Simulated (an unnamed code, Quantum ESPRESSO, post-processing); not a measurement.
# Gate doping of 1T-HgF2, 1 layer, part 4 of 7

Wanted: induced charge and band edges of 1T-HgF2, 1 layer beside a charged plate.

Quantum ESPRESSO 7.5; plane-wave DFT, PBE, GBRV ultrasoft pseudopotentials; geometry by the unnamed code with PAW datasets.

So far. Step 3 (Self-consistent run: neutral sheet, no gate): The run needed 17 iterations to bring the estimated error under 1e-07 Ry. Step 6 (Bands along a path: neutral sheet, no gate): Along this path the valence top lies at Γ and the conduction bottom at Γ.

## Step 7: SCF with pw.x: charge 0.0114 e against a gate

gate = .true. adds a charged plate at zgate that balances tot_charge; a barrier (block_1 to block_2, block_height) keeps the electrons off it, and dipfield leaves the far side free of field. Negative tot_charge adds electrons. The total energies that the log prints beside a gate are not used here.

g1.in reads:

```
&control
  prefix = 'g1'
  outdir = './out'
  pseudo_dir = './pseudo'
  calculation = 'scf'
  tprnfor = .true.
  tefield = .true.
  dipfield = .true.
  gate = .true.
/
&system
  ibrav = 0
  nat = 3
  ntyp = 2
  ecutwfc = 40
  ecutrho = 200
  occupations = 'smearing'
  smearing = 'fd'
  degauss = 0.004
  edir = 3
  emaxpos = 0.227743
  eopreg = 0.01
  eamp = 0.0
  zgate = 0.239743
  block = .true.
  block_1 = 0.157073
  block_2 = 0.322413
  block_height = 2.0
  tot_charge = 0.0114
  nbnd = 19
/
&electrons
  conv_thr = 1e-07
  mixing_beta = 0.4
  electron_maxstep = 120
  mixing_mode = 'local-TF'
  startingpot = 'file'
/
ATOMIC_SPECIES
  F   18.9984  f_pbe_v1.4.uspp.F.UPF
  Hg  200.5920  hg_pbe_v1.uspp.F.UPF
CELL_PARAMETERS angstrom
  3.68834212525118 0.00000000000000 0.00000000000000
  -1.84417106262559 3.19419797831581 0.00000000000000
  0.00000000000000 0.00000000000000 24.19257585780000
ATOMIC_POSITIONS crystal
  F   0.666666666667 0.333333333333 0.458700472225
  Hg  -0.000000000000 -0.000000000000 0.499999966292
  F   0.333333333333 0.666666666667 0.541299561483
K_POINTS automatic
  18 18 1 0 0 0
```

Command:

```bash
cp -r out/g0.save out/g1.save
OMP_NUM_THREADS=1 mpirun -n 4 pw.x -nk 4 -in g1.in > g1.out
```

The program printed:

```text
[banner, memory and clock lines left out]
Program PWSCF v.7.5 starts
[citation notice left out]

[...]
Message from routine setup:
[...]
bravais-lattice index     =            0
     lattice parameter (alat)  =       6.9700  a.u.
     unit-cell volume          =    1923.4094 (a.u.)^3
     number of atoms/cell      =            3
     number of atomic types    =            2
     number of electrons       =        25.99
     number of Kohn-Sham states=           19
     kinetic-energy cutoff     =      40.0000  Ry
     charge density cutoff     =     200.0000  Ry
     scf convergence threshold =      1.0E-07
     mixing beta               =       0.4000
     number of iterations used =            8  local-TF  mixing
     Exchange-correlation= SLA  PW   PBE  PBE
                           (   1   4   3   4   0   0   0)

[...]
PseudoPot. # 1 for F  read from file:
     ./pseudo/f_pbe_v1.4.uspp.F.UPF
     Pseudo is Ultrasoft, Zval =  7.0
     Generated by new atomic code, or converted to UPF format
     Using radial grid of  799 points,  4 beta functions with:
                l(1) =   0
                l(2) =   0
                l(3) =   1
                l(4) =   1
     Q(r) pseudized with  8 coefficients,  rinner =    0.950   0.950   0.950

     PseudoPot. # 2 for Hg read from file:
     ./pseudo/hg_pbe_v1.uspp.F.UPF
     Pseudo is Ultrasoft + core correction, Zval = 12.0
     Generated by new atomic code, or converted to UPF format
     Using radial grid of  985 points,  6 beta functions with:
                l(1) =   0
                l(2) =   0
                l(3) =   1
                l(4) =   1
                l(5) =   2
                l(6) =   2
     Q(r) pseudized with  8 coefficients,  rinner =    2.000   2.000   2.000
                                                       2.000   2.000

     atomic species   valence    mass     pseudopotential
     F                 7.00    18.99840     F ( 1.00)
     Hg               12.00   200.59200     Hg( 1.00)

      6 Sym. Ops. (no inversion) found

                                    s                        frac. trans.

      isym =  1     identity

 cryst.   s( 1) = (     1          0          0      )
                  (     0          1          0      )
                  (     0          0          1      )

 cart.    s( 1) = (  1.0000000  0.0000000  0.0000000 )
                  (  0.0000000  1.0000000  0.0000000 )
                  (  0.0000000  0.0000000  1.0000000 )

      isym =  2     120 deg rotation - cryst. axis [0,0,1]

 cryst.   s( 2) = (     0          1          0      )
                  (    -1         -1          0      )
                  (     0          0          1      )

 cart.    s( 2) = ( -0.5000000 -0.8660254  0.0000000 )
                  (  0.8660254 -0.5000000  0.0000000 )
                  (  0.0000000  0.0000000  1.0000000 )

      isym =  3     120 deg rotation - cryst. axis [0,0,-1]

 cryst.   s( 3) = (    -1         -1          0      )
                  (     1          0          0      )
                  (     0          0          1      )

 cart.    s( 3) = ( -0.5000000  0.8660254  0.0000000 )
                  ( -0.8660254 -0.5000000  0.0000000 )
                  (  0.0000000  0.0000000  1.0000000 )

      isym =  4     inv. 180 deg rotation - cart. axis [1,0,0]

 cryst.   s( 4) = (    -1          0          0      )
                  (     1          1          0      )
                  (     0          0          1      )

 cart.    s( 4) = ( -1.0000000  0.0000000  0.0000000 )
                  (  0.0000000  1.0000000  0.0000000 )
                  (  0.0000000  0.0000000  1.0000000 )

      isym =  5     inv. 180 deg rotation - cryst. axis [0,1,0]

 cryst.   s( 5) = (     1          1          0      )
                  (     0         -1          0      )
                  (     0          0          1      )

 cart.    s( 5) = (  0.5000000  0.8660254  0.0000000 )
                  (  0.8660254 -0.5000000  0.0000000 )
                  (  0.0000000  0.0000000  1.0000000 )

      isym =  6     inv. 180 deg rotation - cryst. axis [1,1,0]

 cryst.   s( 6) = (     0         -1          0      )
                  (    -1          0          0      )
                  (     0          0          1      )

 cart.    s( 6) = (  0.5000000 -0.8660254  0.0000000 )
                  ( -0.8660254 -0.5000000  0.0000000 )
                  (  0.0000000  0.0000000  1.0000000 )

[...]
number of k points=    37  Fermi-Dirac smearing, width (Ry)=  0.0040
[...]
Dense  grid:    91993 G-vectors     FFT dimensions: (  32,  32, 216)

     Smooth grid:    65555 G-vectors     FFT dimensions: (  30,  30, 192)

     Adding charged plate to compensate the charge of the system - add_gatefield
     see PRB 89, 245406 (2014), works only for 2D systems perpendicular to z
                                i.e. 3rd lattice vector is (0,0,c)

        prefactor of the potential in [Ha a.u.]:     0.001703
               position of the gate within cell:     0.23974
         ion-gate + gate-gate contribution to the total energy:     0.775801
                         gate-gate contribution:     0.000148

        Adding potential to prevent charge spilling into region of the gate
        Potential is linearly increased and decreased within the first/last eopreg of block_size
[...]
Dipole                0.1021 Ry au,          0.2595 Debye
[...]
total energy              =    -204.30643433 Ry
     estimated scf accuracy    <       0.00000158 Ry

     iteration #  7     ecut=    40.00 Ry     beta= 0.40
[...]
[...]
------------------
[...]
negative rho (up, down):  2.787E-04 0.000E+00

[...]
Dipole                0.1039 Ry au,          0.2640 Debye
[...]
total energy              =    -204.30643469 Ry
     estimated scf accuracy    <       0.00000083 Ry

     iteration #  8     ecut=    40.00 Ry     beta= 0.40
[...]
[...]
------------------
[...]
negative rho (up, down):  3.103E-04 0.000E+00

[...]
Dipole                0.1049 Ry au,          0.2667 Debye
[...]
total energy              =    -204.30643457 Ry
     estimated scf accuracy    <       0.00000041 Ry

     iteration #  9     ecut=    40.00 Ry     beta= 0.40
[...]
[...]
------------------
[...]
negative rho (up, down):  3.595E-04 0.000E+00

[...]
Dipole                0.1075 Ry au,          0.2733 Debye
[...]
total energy              =    -204.30643435 Ry
     estimated scf accuracy    <       0.00000023 Ry

     iteration # 10     ecut=    40.00 Ry     beta= 0.40
[...]
[...]
------------------
[...]
negative rho (up, down):  3.702E-04 0.000E+00

[...]
Dipole                0.1081 Ry au,          0.2747 Debye
[...]
total energy              =    -204.30643433 Ry
     estimated scf accuracy    <       0.00000011 Ry

     iteration # 11     ecut=    40.00 Ry     beta= 0.40
[...]
[...]
------------------
[...]
negative rho (up, down):  3.955E-04 0.000E+00

[...]
Dipole                0.1087 Ry au,          0.2763 Debye
[...]
End of self-consistent calculation

          k = 0.0000 0.0000 0.0000 (  8127 PWs)   bands (ev):

   -27.0648 -26.6656 -11.3980 -11.3980 -10.8230  -9.8225  -9.8225  -8.2297
    -8.1568  -8.1568  -7.7769  -6.2488  -6.2488  -4.4674   0.2572   1.6180
     2.0315   2.7280   3.6077

     occupation numbers
     1.0000   1.0000   1.0000   1.0000   1.0000   1.0000   1.0000   1.0000
     1.0000   1.0000   1.0000   0.9315   0.9315   0.0000   0.0000   0.0000
     0.0000   0.0000   0.0000

          k = 0.0000 0.0642 0.0000 (  8133 PWs)   bands (ev):

   -27.0591 -26.6681 -11.3807 -11.3775 -10.8083  -9.8446  -9.8350  -8.4289
    -8.1533  -7.9989  -7.7615  -6.2959  -6.2614  -4.3924   0.3164   1.6634
     2.0755   2.7689   3.6446

     occupation numbers
     1.0000   1.0000   1.0000   1.0000   1.0000   1.0000   1.0000   1.0000
     1.0000   1.0000   1.0000   0.9700   0.9448   0.0000   0.0000   0.0000
     0.0000   0.0000   0.0000

[...]
the Fermi energy is    -6.1068 ev

!    total energy              =    -204.30643429 Ry
     estimated scf accuracy    <       0.00000002 Ry
     smearing contrib. (-TS)   =      -0.00023007 Ry
     internal energy E=F+TS    =    -204.30620422 Ry

     The total energy is F=E-TS. E is the sum of the following terms:
     one-electron contribution =   -1244.19447991 Ry
     hartree contribution      =     632.63337745 Ry
     xc contribution           =     -57.70139737 Ry
     ewald contribution        =     464.18041726 Ry
     electric field correction =       0.00007721 Ry
     gate field correction     =       0.77580114 Ry

     convergence has been achieved in  11 iterations

     negative rho (up, down):  3.955E-04 0.000E+00

     Forces acting on atoms (cartesian axes, Ry/au):

     atom    1 type  1   force =     0.00000000    0.00000000    0.00115554
     atom    2 type  2   force =     0.00000000    0.00000000   -0.00193694
     atom    3 type  1   force =     0.00000000    0.00000000    0.00078140
     The non-local contrib.  to forces
     atom    1 type  1   force =     0.00000000    0.00000000    0.61222603
     atom    2 type  2   force =     0.00000000   -0.00000000    0.00185713
     atom    3 type  1   force =     0.00000000   -0.00000000   -0.58972929
     The ionic contribution  to forces
     atom    1 type  1   force =    -0.00000000    0.00000000  -27.03039235
     atom    2 type  2   force =     0.00000000   -0.00000000   -0.00002266
     atom    3 type  1   force =     0.00000000   -0.00000000   27.03041501
     The local contribution  to forces
     atom    1 type  1   force =    -0.00000000    0.00000000   26.44257544
     atom    2 type  2   force =     0.00000000    0.00000000    0.03244771
     atom    3 type  1   force =     0.00000000   -0.00000000  -26.42057008
     The core correction contribution to forces
     atom    1 type  1   force =     0.00000000    0.00000000    0.00000000
     atom    2 type  2   force =     0.00000000   -0.00000000    0.00000443
     atom    3 type  1   force =     0.00000000    0.00000000    0.00000000
     The Hubbard contrib.    to forces
     atom    1 type  1   force =     0.00000000    0.00000000    0.00000000
     atom    2 type  2   force =     0.00000000    0.00000000    0.00000000
     atom    3 type  1   force =     0.00000000    0.00000000    0.00000000
     The SCF correction term to forces
     atom    1 type  1   force =    -0.00000000   -0.00000000    0.00015422
     atom    2 type  2   force =    -0.00000000    0.00000000    0.00048115
     atom    3 type  1   force =     0.00000000    0.00000000    0.00013600

     Gate contribution to forces:
     atom    1 type  1   force =    -0.00000000    0.00000000   -0.01339751
     atom    2 type  2   force =    -0.00000000    0.00000000   -0.01959211
     atom    3 type  1   force =    -0.00000000    0.00000000   -0.00945995

     Total force =     0.002387     Total SCF correction =     0.000523
     SCF correction compared to forces is large: reduce conv_thr to get better values

[...]
```

Read from the output:

| Quantity | Value |
| --- | --- |
| Fermi energy | -6.107 eV |

The run needed 11 iterations to bring the estimated error under 1e-07 Ry.

## Step 8: Density by pp.x

g1.rho.in reads:

```
&inputpp
  prefix = 'g1'
  outdir = './out'
  filplot = 'g1.rho.dat'
  plot_num = 0
/
```

Command:

```bash
OMP_NUM_THREADS=1 mpirun -n 4 pp.x -in g1.rho.in > g1.rho.out
```

This step gave:

* electrons by integration: 25.99 e

The density integrates to 25.989 electrons, as the 25.99 of the input ask.

## Step 9: Potential by pp.x

The potential should show the barrier, the kink at the plate, the step of the dipole correction and a flat far side.

g1.pot.in reads:

```
&inputpp
  prefix = 'g1'
  outdir = './out'
  filplot = 'g1.pot.dat'
  plot_num = 11
/
```

Command:

```bash
OMP_NUM_THREADS=1 mpirun -n 4 pp.x -in g1.pot.in > g1.pot.out
```

The program printed:

```text
[banner, memory and clock lines left out]
Program POST-PROC v.7.5 starts
[citation notice left out]

[...]
./out/g1.save/

[...]
negative rho (up, down):  3.955E-04 0.000E+00

     Adding external electric field

     Computed dipole along edir(3) :
        Dipole                0.1087 Ry au,          0.2763 Debye
        Dipole field          0.0007 Ry au,

        Potential amp.       -0.0643 Ry
        Total length         45.2602 bohr

     Calling punch_plot, plot_num =  11

     Adding external electric field

     Computed dipole along edir(3) :
        Dipole                0.1087 Ry au,          0.2763 Debye
        Dipole field          0.0007 Ry au,

        Potential amp.       -0.0643 Ry
        Total length         45.2602 bohr

     Writing data to file  g1.pot.dat
     Message from routine chdens:
     namelist plot not found or invalid, exiting
```

Electrostatic potential energy of an electron, with the sawtooth; zero at the Fermi level. The potential energy, planar mean by z:

```tsv
z (Å)	potential energy, planar mean (eV)
0.0	8.00
0.5	8.00
1.0	8.00
1.5	8.00
2.0	8.00
2.5	8.00
3.0	8.00
3.5	8.00
4.0	30.5
4.5	35.2
5.0	35.2
5.5	35.2
6.0	36.1
6.5	36.0
7.0	35.9
7.5	35.8
8.0	8.49
8.5	8.41
9.0	8.31
9.5	8.19
10.0	7.89
10.5	6.25
11.0	-0.812
11.5	-3.63
12.0	-5.63
12.5	-4.28
13.0	-2.83
13.5	3.94
14.0	7.47
14.5	7.91
15.0	7.98
15.5	7.99
16.0	8.00
16.5	8.00
17.0	8.00
17.5	8.00
18.0	8.00
18.5	8.00
19.0	8.00
19.5	8.00
20.0	8.00
20.5	8.00
21.0	8.00
21.5	8.00
22.0	8.00
22.5	8.00
23.0	8.00
23.5	8.00
24.0	8.00
```

## Step 10: Induced charge

The planar mean oscillates, so the rows of the table below give means over windows of 1 Å about each position, cut where the curve ends. Its maxima inside the range that stand out by 2 % of the span (Å: e/Å³): 10.9: -3.9e-4, 11.8: -6.1e-5, 12.8: 8.2e-5. Its minima: 10.5: -5.3e-4, 11.2: -6.3e-4, 12.2: -1.6e-4, 13.1: -2.0e-4.

The planar mean by z; means over each step:

```tsv
z (Å)	planar mean (e/Å³)
6	-2.6e-8
7	-6.2e-7
8	-4.6e-6
9	-3.7e-5
10	-2.9e-4
11	-4.8e-4
12	-1.2e-4
13	-4.0e-5
14	4.9e-6
15	5.3e-7
16	3.0e-8
```

Table of running integral, electrons below z by z:

```tsv
z (Å)	running integral, electrons below z (e/Å²)
6.5	-3.2e-8
7.0	-1.6e-7
7.5	-7.6e-7
8.0	-2.4e-6
8.5	-5.8e-6
9.0	-1.6e-5
9.5	-4.7e-5
10.0	-1.4e-4
10.5	-3.6e-4
11.0	-6.0e-4
11.5	-8.3e-4
12.0	-8.7e-4
12.5	-9.4e-4
13.0	-9.3e-4
13.5	-9.7e-4
14.0	-9.7e-4
14.5	-9.7e-4
15.0	-9.7e-4
15.5	-9.7e-4
16.0	-9.7e-4
16.5	-9.7e-4
17.0	-9.7e-4
17.5	-9.7e-4
18.0	-9.7e-4
18.5	-9.7e-4
19.0	-9.7e-4
19.5	-9.7e-4
20.0	-9.7e-4
20.5	-9.7e-4
21.0	-9.7e-4
21.5	-9.7e-4
22.0	-9.7e-4
22.5	-9.7e-4
23.0	-9.7e-4
23.5	-9.7e-4
24.0	-9.7e-4
```

## Step 11: Ground state: charge 0.0343 e against a gate

g2.in is the input of step 7 with these lines changed:

```diff
@@ -1,3 +1,3 @@
 &control
-  prefix = 'g1'
+  prefix = 'g2'
   outdir = './out'
@@ -28,3 +28,3 @@
   block_height = 2.0
-  tot_charge = 0.0114
+  tot_charge = 0.0343
   nbnd = 19
```

Command:

```bash
cp -r out/g1.save out/g2.save
OMP_NUM_THREADS=1 mpirun -n 4 pw.x -nk 4 -in g2.in > g2.out
```

The program printed:

```text
[banner, memory and clock lines left out]
Program PWSCF v.7.5 starts
[...]
Message from routine setup:
[...]
number of electrons       =        25.97
     number of Kohn-Sham states=           19
     kinetic-energy cutoff     =      40.0000  Ry
     charge density cutoff     =     200.0000  Ry
[...]
number of k points=    37  Fermi-Dirac smearing, width (Ry)=  0.0040
[...]
Dense  grid:    91993 G-vectors     FFT dimensions: (  32,  32, 216)
[...]
The initial density is read from file :
[...]
negative rho (up, down):  3.951E-04 0.000E+00
[...]
Starting wfcs are   17 randomized atomic wfcs +    2 random wfcs
[...]
negative rho (up, down):  3.337E-04 0.000E+00
[...]
estimated scf accuracy    <       0.00229128 Ry
[...]
negative rho (up, down):  4.299E-04 0.000E+00
[...]
estimated scf accuracy    <       0.00107150 Ry
[...]
negative rho (up, down):  7.492E-04 0.000E+00
[...]
estimated scf accuracy    <       0.00034275 Ry
[...]
negative rho (up, down):  7.720E-04 0.000E+00
[...]
estimated scf accuracy    <       0.00004986 Ry
[...]
negative rho (up, down):  6.622E-04 0.000E+00
[...]
estimated scf accuracy    <       0.00001899 Ry
[...]
negative rho (up, down):  4.341E-04 0.000E+00
[...]
estimated scf accuracy    <       0.00000845 Ry
[...]
negative rho (up, down):  2.633E-04 0.000E+00
[...]
estimated scf accuracy    <       0.00000427 Ry
[...]
negative rho (up, down):  2.443E-04 0.000E+00
[...]
estimated scf accuracy    <       0.00000245 Ry
[...]
negative rho (up, down):  3.412E-04 0.000E+00
[...]
estimated scf accuracy    <       0.00000116 Ry
[...]
negative rho (up, down):  3.491E-04 0.000E+00
[...]
estimated scf accuracy    <       0.00000066 Ry
[...]
negative rho (up, down):  3.719E-04 0.000E+00
[...]
Total length         45.2602 bohr
[...]
estimated scf accuracy    <       0.00000014 Ry
[...]
negative rho (up, down):  3.998E-04 0.000E+00
[...]
Computed dipole along edir(3) :
[...]
Dipole                0.3279 Ry au,          0.8335 Debye
        Dipole field          0.0021 Ry au,
        Potential amp.       -0.1939 Ry
        Total length         45.2602 bohr
[...]
the Fermi energy is    -6.3537 ev
!    total energy              =    -202.93370285 Ry
     estimated scf accuracy    <       0.00000003 Ry
     smearing contrib. (-TS)   =      -0.00054584 Ry
     internal energy E=F+TS    =    -202.93315701 Ry
[...]
one-electron contribution =   -1243.46107545 Ry
     hartree contribution      =     631.69168970 Ry
     xc contribution           =     -57.68088743 Ry
     ewald contribution        =     464.18041726 Ry
     electric field correction =       0.00070259 Ry
     gate field correction     =       2.33599631 Ry
     convergence has been achieved in  12 iterations
     negative rho (up, down):  3.998E-04 0.000E+00
[...]
Total force =     0.008008     Total SCF correction =     0.000671
[...]
```

Numbers from this step:

| Item | Value |
| --- | --- |
| Fermi energy | -6.354 eV |

(Part 4 of 7 ends here.)

[Logs are printed without paths, hosts, clocks, repeated set-up lines and the standing remarks that a program may print on its own settings, such as how far it seeks lower states.]

[Hosts, paths, dates, database ids (printed as entryN), source tags and the programs' standing remarks are cut or masked in the printed files.]

[Maps of the electrostatic potential energy from the unnamed code leave out the sawtooth potential of an applied field or a dipole correction, so their vacuum need not be flat; planar profiles and work functions include it.]
